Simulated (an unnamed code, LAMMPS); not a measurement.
# Charge trapping in glassy 29TiO2-71Al2O3 (mol %) (137 atoms), part 2 of 4

Does an extra electron or hole in glassy 29TiO2-71Al2O3 (mol %) (137 atoms) stay spread out, or do the atoms trap it?

unnamed code; Kohn-Sham DFT, RPBE, PAW (set soft_1), plane waves.

The cell: 9 Ti, 44 Al and 84 O. The quench rate of 300 K/ps is orders of magnitude faster than experiment. The network of bonds at the start is that of the classical potential that made the cell. The Brillouin zone is sampled at Γ only, in a cell whose shortest periodic width is 11 Å.

So far. Step 2 (Single point at the start): The r.m.s. force at the start is 1.1 eV/Å. Step 3 (Relaxation): The relaxation converged after 15 steps, 11.9 eV below its start, with a largest force component of 0.028 eV/Å.

### Step 4. Single point at the relaxed geometry

The electronic structure is read at the final geometry, in a run of its own.

Contents of input.yaml:

```yaml
crystal:
  lattice:
    - [11.46801, 0.0, 0.0]
    - [0.0, 11.46801, 0.0]
    - [0.0, 0.0, 11.46801]
  atoms:
    - { symbol: Ti, position: [0.44145, 0.80108, 0.38572] }
    - { symbol: Ti, position: [0.34257, 0.52404, 0.82546] }
    - { symbol: Ti, position: [0.14732, 0.77003, 0.43285] }
    - { symbol: Ti, position: [0.79493, 0.4263, 0.55683] }
    - { symbol: Ti, position: [0.25889, 0.34915, 0.06142] }
    - { symbol: Ti, position: [0.83329, 0.72506, 0.52469] }
    [... 125 atom lines left out ...]
    - { symbol: O, position: [0.42768, 0.64171, 0.90314] }
    - { symbol: O, position: [0.00902, 0.61477, 0.689] }
    - { symbol: O, position: [0.14602, 0.3661, 0.51113] }
    - { symbol: O, position: [0.58807, 0.76981, 0.73805] }
    - { symbol: O, position: [0.31576, 0.06475, 0.86578] }
    - { symbol: O, position: [0.37029, 0.29138, 0.15828] }
kpoints:
  mp_grid: { grid: [1, 1, 1] }
hamiltonian:
  xc: rpbe
  pseudopotentials: { kind: paw, paw: { folder: soft_1 } }
scf:
  occupations: { method: fixed }
output:
  forces: true
  stress: true
  populations: true
  dos:
    method: { smearing: { sigma: 0.1 } }
    de: 0.1
    projected: { site_lists: { Al: [Al], O: [O], Ti: [Ti] } }
  eigenvalues: true
  write_density: true
  write_potential: true
  volumetric_format: npy
  elf: true
```

Launch:

```bash
dft run input.yaml --threads 4 --pin off --max-ram 8192MiB --backend cpu --events-out ev --progress --plain --runs-dir out
```

Numbers of over 12 decimals in the logs are rounded to 6 here.

The log of the run:

```text
[...]
Crystal: 137 atoms, lattice volume = 1508.218 Å³
Basis set: ecut = 420 eV, 29423 PW (Γ), exchange–correlation on 160×160×160 points (8 copies of the dense FFT grid, shifted against one another)
Bands: 509, of which v1, the nominal top of the filled ones, is band 372 counted from 1 (371 counted from 0)
Symmetry: 1 space group operations
[...]
k-points: 1
[...]
SCF iter   1: F=—  HF=-94364.651948 eV  |F-HF|=—  |Δ(HF+E_count)|=         —  Δρ=1.23e-1  dr2=3.98e2  ethr=3.10e-3  ⟨swp⟩=4.0  Hψ=1668  notcnv=0  defer=131
[...]
SCF iter  17: F=-94301.555888 eV  HF=-94301.555888 eV  |F-HF|=7.83e-9  |Δ(HF+E_count)|=   8.35e-8  Δρ=1.67e-6  dr2=4.20e-8  ethr=1.34e-11  ⟨swp⟩=20.0  Hψ=4416  notcnv=0
SCF 1 converged in 17 iterations: F = -94301.555888 eV  dr2 = 4.20e-8
[...]
SCF converged after 17 iterations
Free energy (F): -94301.555888 eV
[...]
Internal energy: -94301.555888 eV  (E = F + TS)
E sigma→0 (E₀):  -94301.555888 eV
Fermi energy:    5.684109 eV
[...]
--- Forces (eV/Å), atoms counted from 1 ---
  atom   1  Ti     0.00654081    -0.01260459     0.01199294
  atom   2  Ti    -0.00158700     0.00009776    -0.00226105
  atom   3  Ti    -0.00551665    -0.00201284     0.01007231
  atom   4  Ti    -0.00077481     0.00346518     0.01408888
  atom   5  Ti     0.00655038    -0.00772170     0.00353787
  atom   6  Ti    -0.00005469     0.01096700    -0.00438498
  atom   7  Ti    -0.00208193     0.00128191    -0.00725712
  atom   8  Ti     0.00849054    -0.00167637    -0.00076737
  atom   9  Ti    -0.01549780    -0.01663997     0.00487061
  atom  10  Al    -0.00592876    -0.00200849     0.00779465
  atom  11  Al    -0.00219950     0.00862454     0.00059000
  atom  12  Al    -0.00594085    -0.00337323     0.00027978
  atom  13  Al     0.00863551     0.00819716    -0.01311017
  atom  14  Al    -0.00345459     0.00216088    -0.00124272
[...]
atom 136  O     -0.00072463    -0.00668295    -0.00340920
  atom 137  O     -0.01386556    -0.00085155    -0.00668982
  max |Σ_I F_I| component: 8.79e-5 eV/Å
--- Stress (GPa, compression-positive) ---
        8.870323       0.648542       0.890325
        0.648542       7.245157      -0.183059
        0.890332      -0.183052       9.334863
  P = ⅓ Tr σ = 8.4834 GPa (84.834 kbar)
--- Band table (eV) ---
[...]
--- Löwdin populations: 137 sites ---
  site symbol       q [e]
     0     Ti     10.6072
     1     Ti     10.4716
     2     Ti     10.4832
[...]
136      O      6.6457
  spilling = 0.006980 (of n_electrons = 744.000000)
```

The job ended after 58 s (4 threads of Arm Neoverse V1, shared host; peak memory 2.3 GiB; 3.7 min of CPU time).

Read from the output:

- free energy: -94301.5559 eV
- free energy per atom: -688.3325 eV/atom
- SCF cycles: 17
- pressure: 8.483 GPa
- r.m.s. force component: 0.00666 eV/Å
- longest force: 0.04497 eV/Å
- Fermi energy: 5.684 eV
- gap (highest filled to lowest empty level): 2.699 eV
- spilling of the projection: 0.00698

Löwdin charges by element and coordination (they lack the spilled electrons, 0.038 e an atom on average):

| element | coordination | atoms | mean charge (e) | spread | least | most |
| --- | --- | --- | --- | --- | --- | --- |
| Al | all | 44 | 1.33 | 0.0329 | 1.24 | 1.40 |
| Al | 4 | 22 | 1.35 | 0.0213 | 1.31 | 1.40 |
| Al | 5 | 18 | 1.32 | 0.0231 | 1.28 | 1.37 |
| Al | 6 | 4 | 1.27 | 0.0232 | 1.24 | 1.30 |
| O | all | 84 | -0.795 | 0.0671 | -0.879 | -0.550 |
| O | 2 | 9 | -0.721 | 0.114 | -0.879 | -0.550 |
| O | 3 | 69 | -0.803 | 0.0545 | -0.859 | -0.646 |
| O | 4 | 6 | -0.816 | 0.0129 | -0.831 | -0.799 |
| Ti | all | 9 | 1.49 | 0.0423 | 1.39 | 1.55 |
| Ti | 4 | 1 | 1.39 | 0 | 1.39 | 1.39 |
| Ti | 5 | 5 | 1.49 | 0.0182 | 1.47 | 1.52 |
| Ti | 6 | 3 | 1.51 | 0.0339 | 1.47 | 1.55 |

Density of states as counts of states in windows of 1 eV (from the Fermi level), total and the larger projections:

| from (eV) | to (eV) | total | O p | Ti d | Al p |
| --- | --- | --- | --- | --- | --- |
| -14 | -7 | 0.0 | 0.0 | 0.0 | 0.0 |
| -7 | -6 | 22.5 | 16.6 | 0.4 | 1.4 |
| -6 | -5 | 48.8 | 36.5 | 1.4 | 4.1 |
| -5 | -4 | 71.9 | 55.7 | 3.4 | 8.0 |
| -4 | -3 | 87.2 | 71.2 | 5.1 | 6.9 |
| -3 | -2 | 97.2 | 85.0 | 3.9 | 4.8 |
| -2 | -1 | 100.1 | 92.3 | 2.7 | 2.5 |
| -1 | 0 | 74.6 | 70.6 | 1.3 | 1.2 |
| 0 | 1 | 1.8 | 1.7 | 0.0 | 0.0 |
| 1 | 2 | 0.0 | 0.0 | 0.0 | 0.0 |
| 2 | 3 | 7.3 | 0.8 | 6.1 | 0.1 |
| 3 | 4 | 32.7 | 4.8 | 25.7 | 0.6 |
| 4 | 5 | 22.2 | 3.7 | 14.9 | 0.6 |

With fixed occupations the program's Fermi level is the highest filled level; weight inside the gap is the broadening of levels at its edges.

Between -26 and -14 eV lie 168 more states.

The stored curve holds about 672 of the 744 electrons; the rest, give or take the few that broadening carries across the Fermi level, lie in deeper levels below its range.

The levels nearest the highest filled one (over half full), pooled over k-points and spins:

| level less the highest filled one (eV) | occupation |
| --- | --- |
| -0.221 | 2 |
| -0.124 | 2 |
| -0.0923 | 2 |
| -0.0822 | 2 |
| -0.0169 | 2 |
| 0 | 2 |
| 2.70 | 0 |
| 2.88 | 0 |
| 2.96 | 0 |
| 3.04 | 0 |
| 3.04 | 0 |
| 3.11 | 0 |

ELF in the ab plane at fractional z = 0.064, with atoms of Ti and Al and O within 0.2 Å of it. It is the smooth field of the valence electrons, not physical close to the nuclei.

Ten even steps from '0' (0.00) to '9' (0.83), each cell a mean:
```
00245410015887400038989841023331
01578730013787500059979961000000
02577621121233111126899730000000
00244312663101367522454200000000
00000013563104899973111000000000
34421001111016965994000110000001
89985101343115998982000210000015
99997204788512687421211110000027
99997204788610011136862001332016
69873001343200001269985116887412
02221110001210121279995149889830
00357752025642121158973159879940
02799984137752001012221148999730
01589962223541001355320013664210
00135337883110005899962000100001
63100058785121017977984000000256
98510037873353017988983000003799
69820233211453002588841000004897
89612799851110122222211111003798
86204986883002689862124554101367
21004998972005996894137985113322
00001588630004997883027984148973
10000022100001589951012331279985
00000000013543123213565311268874
```
Columns run along a (11.5 Å), rows up along b (11.5 Å). Atoms in or near the plane, at fractional coordinates: Ti at (0.26, 0.35), Al at (0.42, 0.61), Al at (0.65, 0.74), Al at (0.51, 0.96), Al at (0.00, 0.52), O at (0.51, 0.12), O at (0.84, 0.53), O at (0.59, 0.33), O at (0.99, 0.25), O at (0.50, 0.76), O at (0.22, 0.17).

Electrostatic potential energy in the ab plane at fractional z = 0.064, with atoms of Ti and Al and O within 0.2 Å of it. With pseudopotentials it is smooth inside the atoms' cores, unlike the true potential.

Values in eV, 13 rows by 16 columns, each cell a mean:
```
 10  12  12  11  11  10   6  -4   7  -5 -22 -11   8  10  11  11
 12  12  11   8   5   8   9   3  -1   4  -3   3  10  11  12  12
 13  12  10   6   3   6   9 -10 -14   0  -3   0  10  12  13  13
  8   5  10   9   9   8   5 -11 -13  -4   6  -4   8  12  13  13
 -8 -13  11  11   9   0   0  -4   5   4  -1   5  10  11  11  10
 -1   3  11  11  10   1  -1  -4   5  -1  -5   9   5 -14  -1  -2
 -1   0   1   8   9   7   7   7   5  -5  -3   6   4 -16  -3  -3
  5   8   0  -9 -16   0  10  11   8  -3   1   8  11  12  11   6
  8  11   4 -24 -30 -10  10  12  -1 -28  -2  11  12  12  12   9
-21  10   9  -3  -6   5  10  11   6  -6   5  10  12  12  11 -18
  3  12   4 -26  -7   8   9   5  -5   2   5   9  10   9   5   0
  9  11  10  -3   3   4   7 -11 -26   4   9   6   6   6  -1   3
 10  11  12  11   9   8   7  -1  -4   3   8   6   6   8   2   8
```
Columns run along a (11.5 Å; values clipped at the 3rd and 97th percentile), rows up along b (11.5 Å). Atoms in or near the plane, at fractional coordinates: Ti at (0.26, 0.35), Al at (0.42, 0.61), Al at (0.65, 0.74), Al at (0.51, 0.96), Al at (0.00, 0.52), O at (0.51, 0.12), O at (0.84, 0.53), O at (0.59, 0.33), O at (0.99, 0.25), O at (0.50, 0.76), O at (0.22, 0.17).

Between filled and empty levels lie 2.70 eV (at Γ alone); a semilocal functional tends to put such gaps too low. In a disordered cell it changes from sample to sample, and tail or defect levels can set it. Mean Löwdin charges: Al +1.33, O -0.79, Ti +1.49 e (they miss 0.70 % of the electrons, so they add up to more than the cell's charge). The largest share in the top eV of filled states is O p (96 % of the projected weight), and in the lowest eV of empty states Ti d (82 % of the projected weight).

### Step 5. An extra electron, atoms held

The electron count changes by one with the atoms held: a vertical process, on a uniform background, with spin and a narrow Fermi–Dirac smearing. Its energy against the neutral cell hangs on the program's zero of potential.

Contents of input.yaml:

```yaml
crystal:
  lattice:
    - [11.46801, 0.0, 0.0]
    - [0.0, 11.46801, 0.0]
    - [0.0, 0.0, 11.46801]
  atoms:
    [... the 137 atom lines of step 4 ...]
total_charge: -1
kpoints:
  mp_grid: { grid: [1, 1, 1] }
hamiltonian:
  xc: rpbe
  pseudopotentials: { kind: paw, paw: { folder: soft_1 } }
scf:
  occupations: { method: fermi_dirac, width: 0.01 }
  lower_state_search: "off"
output:
  forces: true
  stress: true
  populations: true
  dos:
    method: { smearing: { sigma: 0.15 } }
    de: 0.1
    projected: { site_lists: { Al: [Al], O: [O], Ti: [Ti] } }
  eigenvalues: true
  write_density: true
  write_potential: true
  volumetric_format: npy
magnetization:
  spin_polarized: true
  initial_magnetization: 1
```

The log of the run:

```text
[...]
Crystal: 137 atoms, lattice volume = 1508.218 Å³
Basis set: ecut = 420 eV, 29423 PW (Γ), exchange–correlation on 160×160×160 points (8 copies of the dense FFT grid, shifted against one another)
Bands: 510, of which v1, the nominal top of the filled ones, is band 373 counted from 1 (372 counted from 0)
Symmetry: 1 space group operations
[...]
k-points: 1
[...]
Starting moments: Σ|m| = 1 μB on 137 of 137 sites
[...]
SCF iter   1: F=—  HF=-94354.962663 eV  |F-HF|=—  |Δ(HF+E_count)|=         —  Δρ=5.98e-2 (↑5.98e-2 ↓5.75e-2)  dr2=3.30e2  dr2_m=3.39e-1  M=1.000 μB ∫|m|=1.035 μB  β_m=1.00  ethr=3.10e-3  ⟨swp⟩=6.0  Hψ=3772  notcnv=0  defer=221
[...]
spin=Collinear: Resta preconditioning applied to the charge; magnetization (m = ρ↑ − ρ↓) channel mixes plain (no charge-response kernel on spin).
SCF iter   2: F=—  HF=-94312.903722 eV  |F-HF|=—  |Δ(HF+E_count)|=         —  Δρ=3.42e-2 (↑3.42e-2 ↓3.30e-2)  dr2=9.07e1  dr2_m=2.27e-1  M=0.125 μB ∫|m|=0.253 μB  β_m=0.30  ethr=3.10e-3  ⟨swp⟩=3.0  Hψ=1924  notcnv=0  defer=258
[...]
SCF iter  15: F=—  HF=-94292.908517 eV  |F-HF|=—  |Δ(HF+E_count)|=   4.82e-3  Δρ=2.88e-3 (↑2.88e-3 ↓4.18e-4)  dr2=2.42e-1  dr2_m=3.15e-2  M=1.000 μB ∫|m|=1.211 μB  β_m=0.30  ethr=7.34e-5  ⟨swp⟩=7.0  Hψ=1024  notcnv=0  defer=247
[...]
spin-set hold released at iteration 15 (site moments contracting): the magnetisation degrees of freedom join the quasi-Newton model from the next iteration; the mixer history was flushed
SCF iter  16: F=—  HF=-94292.955954 eV  |F-HF|=—  |Δ(HF+E_count)|=   4.74e-2  Δρ=4.55e-3 (↑4.55e-3 ↓7.66e-4)  dr2=8.15e-1  dr2_m=5.82e-2  M=1.000 μB ∫|m|=1.221 μB  β_m=0.17  ethr=3.24e-5  ⟨swp⟩=3.5  Hψ=2317  notcnv=0  defer=251  recentre
[...]
SCF iter  37: F=-94292.909044 eV  HF=-94292.909044 eV  |F-HF|=1.47e-9  |Δ(HF+E_count)|=   1.41e-9  Δρ=2.53e-7 (↑2.53e-7 ↓4.51e-8)  dr2=2.06e-9  dr2_m=2.25e-10  M=1.000 μB ∫|m|=1.240 μB  ethr=1.49e-12  ⟨swp⟩=5.0  Hψ=3931  notcnv=0
SCF 1 converged in 37 iterations: F = -94292.909044 eV  dr2 = 2.06e-9
[...]
SCF converged after 37 iterations
Magnetization: 1.0000 μB (373.0000 up, 372.0000 down)
Absolute magnetization: 1.2383 μB (∫|ρ↑−ρ↓|, with the PAW one-centre terms)
[...]
Per-site moments (μB) at R_I (Å): [(0.012464, 0.725250), (0.094907, 0.758310), (0.197173, 0.742855), (0.132089, 0.781217), (0.103818, 0.749896), [...]
Free energy (F): -94292.909044 eV
[...]
Internal energy: -94292.897258 eV  (E = F + TS)
E sigma→0 (E₀):  -94292.903151 eV
Entropy (-TS):   -0.011786 eV (-0.086 meV/atom)
Fermi energy:    8.814654 eV
[...]
--- Forces (eV/Å), atoms counted from 1 ---
  atom   1  Ti    -0.34746084    -0.20244459    -0.09250889
  atom   2  Ti    -0.18792872     0.03854403     0.10173761
  atom   3  Ti     0.08299420    -0.07059763    -0.07054972
  atom   4  Ti     0.00976679     0.41191458    -0.18387479
  atom   5  Ti     0.19766836    -0.01797695    -0.02424394
  atom   6  Ti     0.52642530    -0.21252852    -0.11379019
  atom   7  Ti    -0.10119708     0.24240784    -0.10644835
  atom   8  Ti    -0.01649455    -0.01054220     0.07134199
  atom   9  Ti     0.16786580    -0.18828999     0.31014143
  atom  10  Al    -0.16291256    -0.18063048    -0.10470782
  atom  11  Al    -0.04121440     0.13042630    -0.10833197
  atom  12  Al     0.09271423     0.03496698     0.24587458
  atom  13  Al    -0.01483213    -0.06031044    -0.21759830
  atom  14  Al     0.01104940    -0.00308157     0.08348027
[...]
atom 136  O      0.01035753    -0.03119750    -0.03021661
  atom 137  O      0.24852277    -0.23260202     0.16008651
  max |Σ_I F_I| component: 8.42e-5 eV/Å
--- Stress (GPa, compression-positive) ---
        8.870157       0.606026       0.947453
        0.606025       7.205348      -0.203704
        0.947459      -0.203697       9.327218
  P = ⅓ Tr σ = 8.4676 GPa (84.676 kbar)
--- Band table (eV) ---
[...]
--- Löwdin populations: 137 sites ---
  site symbol       q [e]    m [muB]
     0     Ti     10.6181     0.0215
     1     Ti     10.5038     0.1432
     2     Ti     10.5464     0.3063
[...]
136      O      6.6603    -0.0079
  spilling = 0.007019 (of n_electrons = 745.000000)
```

Elapsed: 3.5 min, on 4 threads; peak memory 3.9 GiB.

An extra electron, atoms held: the energy stands 8.65 eV above that of the reference, with a moment of 1.00 μB.

The levels nearest the highest filled one (over half full), pooled over k-points and spins:

| level less the highest filled one (eV) | occupation |
| --- | --- |
| -3.13 | 1 |
| -3.07 | 1 |
| -3.07 | 1 |
| 0 | 0.724 |
| 0.0193 | 0.276 |
| 0.108 | 0 |
| 0.126 | 0 |
| 0.199 | 0 |

Spin density in the ab plane at fractional z = 0.064, with atoms of Ti and Al and O within 0.2 Å of it.

Ten even steps from '_' (0.00 e/Å³) to '@' (0.12 e/Å³), each cell a mean:
```
________________________________________________________________
________________________________________________________________
________________________________________________________________
________________________________________________________________
________________________________________________________________
________________________________________________________________
________________________________________________________________
________________________________________________________________
________________________________________________________________
________________________________________________________________
________________________________________________________________
________________________________________________________________
________________________________________________________________
______________..::..____________________________________________
______________::##==____________________________________________
____________..**@@++..__________________________________________
______________--**::____________________________________________
________________..______________________________________________
________________________________________________________________
________________________________________________________________
________________________________________________________________
________________________________________________________________
________________________________________________________________
________________________________________________________________
```
Columns run along a (11.5 Å), rows up along b (11.5 Å). Atoms in or near the plane, at fractional coordinates: Ti at (0.26, 0.35), Al at (0.42, 0.61), Al at (0.65, 0.74), Al at (0.51, 0.96), Al at (0.00, 0.52), O at (0.51, 0.12), O at (0.84, 0.53), O at (0.59, 0.33), O at (0.99, 0.25), O at (0.50, 0.76), O at (0.22, 0.17).

(Part 2 of 4 ends here.)

[Logs are printed without paths, hosts, clocks, repeated set-up lines and the standing remarks that a program may print on its own settings, such as how far it seeks lower states.]

[Hosts, paths, dates, database ids (printed as entryN), source tags and the programs' standing remarks are cut or masked in the printed files.]
